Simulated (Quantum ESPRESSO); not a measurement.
# AlN (3C polytype, cell built by hand): band edges, effective masses and transport

How do electrons and holes move in AlN (3C polytype, cell built by hand)? Find the band edges, their curvature and the transport coefficients against doping.

Main program and level: Quantum ESPRESSO 7.5; DFT PBEsol, scalar-relativistic, plane waves, GBRV ultrasoft pseudopotentials.

The structure was built from a prototype and need not be the compound's stable phase.

### 1. The structure

The structure is cubic, space group F-43m (No. 216). Conventional cell: a = 4.401 Å, b = 4.401 Å, c = 4.401 Å, α = 90.00°, β = 90.00°, γ = 90.00°. Al has 4 N at 1.91 Å nearest. Nearest to N lie 4 Al at 1.91 Å. Farther neighbours and most contacts between anions are not listed.

### 2. A first look on a coarse mesh

A cheap first run: it tells metal from semiconductor and sets the mesh and the occupations of what follows.

Input file probe.in:

```
&control
   calculation = 'scf'
   prefix = 'x'
   outdir = './tmp'
   pseudo_dir = './pseudo'
   tprnfor = .true.
   tstress = .true.
   verbosity = 'high'
/
&system
   ibrav = 0
   nat = 2
   ntyp = 2
   ecutwfc = 45.0
   ecutrho = 270.0
   occupations = 'smearing'
   smearing = 'gaussian'
   degauss = 0.01
/
&electrons
   conv_thr = 1.0d-07
   mixing_beta = 0.7
   electron_maxstep = 100
/
ATOMIC_SPECIES
 Al     26.9815  Al.upf
 N      14.0070  N.upf
CELL_PARAMETERS angstrom
     0.000000000    2.200516000    2.200516000
     2.200516000    0.000000000    2.200516000
     2.200516000    2.200516000    0.000000000
ATOMIC_POSITIONS crystal
 Al     0.000000000   0.000000000   0.000000000
 N      0.750000000   0.750000000   0.750000000
K_POINTS automatic
 8 8 8 0 0 0
```

On the command line:

```console
OMP_NUM_THREADS=1 mpirun -n 4 pw.x -nk 4 -in probe.in > probe.out
```

The log of the run:

```text
Program PWSCF v.7.5

     This program is part of the open-source Quantum ESPRESSO suite
     for quantum simulation of materials; please cite
         "P. Giannozzi et al., J. Phys.:Condens. Matter 21 395502 (2009);
         "P. Giannozzi et al., J. Phys.:Condens. Matter 29 465901 (2017);
         "P. Giannozzi et al., J. Chem. Phys. 152 154105 (2020);
     in publications or presentations arising from this work. More details at

     Message from routine setup:
     using ibrav=0 with symmetry is DISCOURAGED, use correct ibrav instead

     G-vector sticks info
     --------------------
     sticks:   dense  smooth     PW     G-vecs:    dense   smooth      PW
     Sum         649     433    139                10849     5961    1067

     Using Slab Decomposition

     bravais-lattice index     =            0
     lattice parameter (alat)  =       5.8808  a.u.
     unit-cell volume          =     143.8137 (a.u.)^3
     number of atoms/cell      =            2
     number of atomic types    =            2
     number of electrons       =         8.00
     number of Kohn-Sham states=            8
     kinetic-energy cutoff     =      45.0000  Ry
     charge density cutoff     =     270.0000  Ry
     scf convergence threshold =      1.0E-07
     mixing beta               =       0.7000
     number of iterations used =            8  plain     mixing
     Exchange-correlation= SLA  PW   PSX  PSC
                           (   1   4  10   8   0   0   0)

     celldm(1)=   5.880827  celldm(2)=   0.000000  celldm(3)=   0.000000
     celldm(4)=   0.000000  celldm(5)=   0.000000  celldm(6)=   0.000000

     crystal axes: (cart. coord. in units of alat)
               a(1) = (   0.000000   0.707107   0.707107 )
               a(2) = (   0.707107   0.000000   0.707107 )
               a(3) = (   0.707107   0.707107   0.000000 )

     reciprocal axes: (cart. coord. in units 2 pi/alat)
               b(1) = ( -0.707107  0.707107  0.707107 )
               b(2) = (  0.707107 -0.707107  0.707107 )
               b(3) = (  0.707107  0.707107 -0.707107 )

     PseudoPot. # 1 for Al read from file:
     ./pseudo/Al.upf
     Pseudo is Ultrasoft + core correction, Zval =  3.0
     Using radial grid of  893 points,  3 beta functions with:
                l(1) =   0
                l(2) =   1
                l(3) =   2
     Q(r) pseudized with  8 coefficients,  rinner =    0.900   0.900   0.900
                                                       0.900   0.900

     PseudoPot. # 2 for N  read from file:
     ./pseudo/N.upf
     Pseudo is Ultrasoft + core correction, Zval =  5.0
     Using radial grid of  729 points,  4 beta functions with:
                l(1) =   0
                l(2) =   0
                l(3) =   1
                l(4) =   1
     Q(r) pseudized with  8 coefficients,  rinner =    0.900   0.900   0.900

     atomic species   valence    mass     pseudopotential
     Al                3.00    26.98150     Al( 1.00)
     N                 5.00    14.00700     N ( 1.00)

     24 Sym. Ops. (no inversion) found

                                    s                        frac. trans.

      isym =  1     identity

 cryst.   s( 1) = (     1          0          0      )
                  (     0          1          0      )
                  (     0          0          1      )

 cart.    s( 1) = (  1.0000000 -0.0000000  0.0000000 )
                  ( -0.0000000  1.0000000  0.0000000 )
                  ( -0.0000000  0.0000000  1.0000000 )

      isym =  2     180 deg rotation - cart. axis [0,0,1]

 cryst.   s( 2) = (     0          1         -1      )
                  (     1          0         -1      )
                  (     0          0         -1      )

 cart.    s( 2) = ( -1.0000000  0.0000000  0.0000000 )
                  (  0.0000000 -1.0000000  0.0000000 )
                  (  0.0000000 -0.0000000  1.0000000 )

      isym =  3     180 deg rotation - cart. axis [0,1,0]

 cryst.   s( 3) = (     0         -1          1      )
                  (     0         -1          0      )
                  (     1         -1          0      )

 cart.    s( 3) = ( -1.0000000 -0.0000000 -0.0000000 )
                  (  0.0000000  1.0000000 -0.0000000 )
                  (  0.0000000  0.0000000 -1.0000000 )

      isym =  4     180 deg rotation - cart. axis [1,0,0]

 cryst.   s( 4) = (    -1          0          0      )
                  (    -1          0          1      )
                  (    -1          1          0      )

 cart.    s( 4) = (  1.0000000  0.0000000 -0.0000000 )
                  ( -0.0000000 -1.0000000 -0.0000000 )
                  ( -0.0000000 -0.0000000 -1.0000000 )

      isym =  5     120 deg rotation - cart. axis [-1,-1,-1]

 cryst.   s( 5) = (     0          0          1      )
[...]
cart.    s( 5) = (  0.0000000  1.0000000 -0.0000000 )
[...]
isym =  6     120 deg rotation - cart. axis [-1,1,1]

 cryst.   s( 6) = (     1         -1          0      )
[...]
cart.    s( 6) = ( -0.0000000 -1.0000000 -0.0000000 )
[...]
isym =  7     120 deg rotation - cart. axis [1,1,-1]

 cryst.   s( 7) = (    -1          1          0      )
[...]
cart.    s( 7) = ( -0.0000000  1.0000000  0.0000000 )
[...]
isym =  8     120 deg rotation - cart. axis [1,-1,1]

 cryst.   s( 8) = (     0          0         -1      )
[...]
cart.    s( 8) = (  0.0000000 -1.0000000  0.0000000 )
[...]
isym =  9     120 deg rotation - cart. axis [1,1,1]

 cryst.   s( 9) = (     0          1          0      )
[...]
cart.    s( 9) = ( -0.0000000  0.0000000  1.0000000 )
[...]
isym = 10     120 deg rotation - cart. axis [-1,1,-1]

 cryst.   s(10) = (    -1          0          1      )
[...]
cart.    s(10) = (  0.0000000 -0.0000000  1.0000000 )
[...]
isym = 11     120 deg rotation - cart. axis [1,-1,-1]

 cryst.   s(11) = (     1          0         -1      )
[...]
cart.    s(11) = (  0.0000000  0.0000000 -1.0000000 )
[...]
isym = 12     120 deg rotation - cart. axis [-1,-1,1]

 cryst.   s(12) = (     0         -1          0      )
[...]
cart.    s(12) = ( -0.0000000 -0.0000000 -1.0000000 )
[...]
isym = 13     inv. 180 deg rotation - cart. axis [1,1,0]

 cryst.   s(13) = (     1          0         -1      )
[...]
k = 0.3536 0.1768-0.1768 (   736 PWs)   bands (ev):

    -6.7217   2.1857   5.7880   5.8712  13.4727  16.0817  17.8798  18.7306

     occupation numbers
     1.0000   1.0000   1.0000   1.0000   0.0000   0.0000   0.0000   0.0000

          k =-0.2652-0.4419 0.4419 (   732 PWs)   bands (ev):

[...]
occupation numbers
[...]
k =-0.1768-0.3536 0.3536 (   735 PWs)   bands (ev):

[...]
occupation numbers
[...]
k =-0.0884-0.2652 0.2652 (   737 PWs)   bands (ev):

[...]
occupation numbers
[...]
k = 0.0000-0.1768 0.1768 (   737 PWs)   bands (ev):

[...]
occupation numbers
[...]
k = 0.3536 0.0000 0.0000 (   729 PWs)   bands (ev):

[...]
occupation numbers
[...]
k = 0.4419 0.0884-0.0884 (   728 PWs)   bands (ev):

[...]
occupation numbers
[...]
k =-0.1768-0.5303 0.5303 (   735 PWs)   bands (ev):

[...]
occupation numbers
[...]
k =-0.0884-0.4419 0.4419 (   728 PWs)   bands (ev):

[...]
occupation numbers
[...]
k = 0.0000-0.3536 0.3536 (   742 PWs)   bands (ev):

[...]
k = 0.5303-0.0000 0.0000 (   733 PWs)   bands (ev):

[...]
k =-0.0884-0.6187 0.6187 (   737 PWs)   bands (ev):

[...]
k = 0.0000-0.5303 0.5303 (   724 PWs)   bands (ev):

[...]
k =-0.7071 0.0000 0.0000 (   740 PWs)   bands (ev):

[...]
k = 0.3536 0.1768 0.0000 (   737 PWs)   bands (ev):

[...]
occupation numbers
[...]
k =-0.2652-0.4419 0.6187 (   734 PWs)   bands (ev):

[...]
occupation numbers
[...]
k =-0.1768-0.3536 0.5303 (   722 PWs)   bands (ev):

[...]
occupation numbers
[...]
k =-0.1768-0.5303 0.7071 (   734 PWs)   bands (ev):

[...]
occupation numbers
[...]
k =-0.0884-0.4419 0.6187 (   726 PWs)   bands (ev):

    -5.6472   2.2134   3.4923   4.7468  12.2726  16.7252  18.3240  19.6182

     occupation numbers
     1.0000   1.0000   1.0000   1.0000   0.0000   0.0000   0.0000   0.0000

          k = 0.0000-0.3536 0.5303 (   732 PWs)   bands (ev):

    -5.7609   2.2453   3.3207   5.1268  12.9911  16.4743  18.0782  19.4343

     occupation numbers
     1.0000   1.0000   1.0000   1.0000   0.0000   0.0000   0.0000   0.0000

          k =-0.7071 0.1768-0.0000 (   730 PWs)   bands (ev):

    -5.5506   2.0483   4.2011   4.2999  11.0458  15.9404  19.5985  20.1173

     occupation numbers
     1.0000   1.0000   1.0000   1.0000   0.0000   0.0000   0.0000   0.0000

          k =-0.7071 0.3536 0.0000 (   724 PWs)   bands (ev):

    -5.5205   2.8033   3.1891   3.8895  12.5260  17.7607  18.2296  18.2963

     occupation numbers
     1.0000   1.0000   1.0000   1.0000   0.0000   0.0000   0.0000   0.0000

     the Fermi energy is     8.8737 ev

!    total energy              =     -26.96805538 Ry
     estimated scf accuracy    <       0.00000005 Ry
     smearing contrib. (-TS)   =      -0.00000000 Ry
     internal energy E=F+TS    =     -26.96805538 Ry

     The total energy is F=E-TS. E is the sum of the following terms:
     one-electron contribution =      -1.19660770 Ry
     hartree contribution      =       5.62661480 Ry
     xc contribution           =      -9.76178694 Ry
     ewald contribution        =     -21.63627555 Ry

     convergence has been achieved in   7 iterations

     Forces acting on atoms (cartesian axes, Ry/au):

     atom    1 type  1   force =     0.00000000    0.00000000    0.00000000
     atom    2 type  2   force =     0.00000000    0.00000000    0.00000000
     The non-local contrib.  to forces
     atom    1 type  1   force =     0.00000000    0.00000000    0.00000000
     atom    2 type  2   force =    -0.00000000   -0.00000000    0.00000000
     The ionic contribution  to forces
     atom    1 type  1   force =     0.00000000   -0.00000000   -0.00000000
     atom    2 type  2   force =    -0.00000000   -0.00000000   -0.00000000
     The local contribution  to forces
     atom    1 type  1   force =     0.00000000    0.00000000   -0.00000000
     atom    2 type  2   force =     0.00000000    0.00000000    0.00000000
     The core correction contribution to forces
     atom    1 type  1   force =     0.00000000    0.00000000    0.00000000
     atom    2 type  2   force =     0.00000000    0.00000000   -0.00000000
     The Hubbard contrib.    to forces
     atom    1 type  1   force =     0.00000000    0.00000000    0.00000000
     atom    2 type  2   force =     0.00000000    0.00000000    0.00000000
     The SCF correction term to forces
     atom    1 type  1   force =     0.00000000   -0.00000000    0.00000000
     atom    2 type  2   force =     0.00000000   -0.00000000   -0.00000000

     Total force =     0.000000     Total SCF correction =     0.000000

     Computing stress (Cartesian axis) and pressure

          total   stress  (Ry/bohr**3)                   (kbar)     P=      -28.50
  -0.00019376  -0.00000000   0.00000000          -28.50       -0.00        0.00
  -0.00000000  -0.00019376   0.00000000           -0.00      -28.50        0.00
   0.00000000   0.00000000  -0.00019376            0.00        0.00      -28.50

     kinetic stress (kbar)   8807.61     -0.00     -0.00
                               -0.00   8807.61     -0.00
                               -0.00     -0.00   8807.61

     local   stress (kbar)  -3629.26     -0.00      0.00
                               -0.00  -3629.26      0.00
                                0.00      0.00  -3629.26

     nonloc. stress (kbar)   2645.60     -0.00     -0.00
                               -0.00   2645.60     -0.00
                               -0.00     -0.00   2645.60

     hartree stress (kbar)   1918.46      0.00     -0.00
                                0.00   1918.46     -0.00
                               -0.00     -0.00   1918.46

     exc-cor stress (kbar)    606.20     -0.00      0.00
                               -0.00    606.20      0.00
                                0.00      0.00    606.20

     corecor stress (kbar)  -2999.96      0.00      0.00
                                0.00  -2999.96      0.00
                                0.00      0.00  -2999.96

     ewald   stress (kbar)  -7377.15      0.00      0.00
                                0.00  -7377.15      0.00
                                0.00      0.00  -7377.15

     hubbard stress (kbar)      0.00      0.00      0.00
                                0.00      0.00      0.00
                                0.00      0.00      0.00

     DFT-D   stress (kbar)      0.00      0.00      0.00
[...]
XDM     stress (kbar)      0.00      0.00      0.00
[...]
dft-nl  stress (kbar)      0.00      0.00      0.00
                                0.00      0.00      0.00
                                0.00      0.00      0.00

     TS-vdW  stress (kbar)      0.00      0.00      0.00
                                0.00      0.00      0.00
                                0.00      0.00      0.00

     MDB     stress (kbar)      0.00      0.00      0.00
                                0.00      0.00      0.00
                                0.00      0.00      0.00

     3D-RISM stress (kbar)      0.00      0.00      0.00
                                0.00      0.00      0.00
                                0.00      0.00      0.00

     Writing all to output data dir ./tmp/x.save/ :
     XML data file, charge density, pseudopotentials, collected wavefunctions

   JOB DONE.
```

The job ended after 3 s (4 MPI ranks of Intel Xeon at 2.70GHz, shared host; peak memory 0.08 GiB).

This step gave:

```yaml
free_energy: -366.9191 eV
energy_per_atom: -183.4595 eV
volume_per_atom: 10.66 Å³
pressure: -2.85 GPa
gap_on_the_ground_state_mesh: 3.169 eV
```

The cell starts stretched (-2.9 GPa), and the mesh shows a gap of 3.17 eV.

(Part 1 of 5 ends here.)

[Launcher and loader lines and one remark on files are left out of these logs.]

[Logs are printed without paths, hosts, clocks, repeated set-up lines and the standing remarks that a program may print on its own settings, such as how far it seeks lower states.]

[Hosts, paths, dates, database ids (printed as entryN), source tags and the programs' standing remarks are cut or masked in the printed files.]
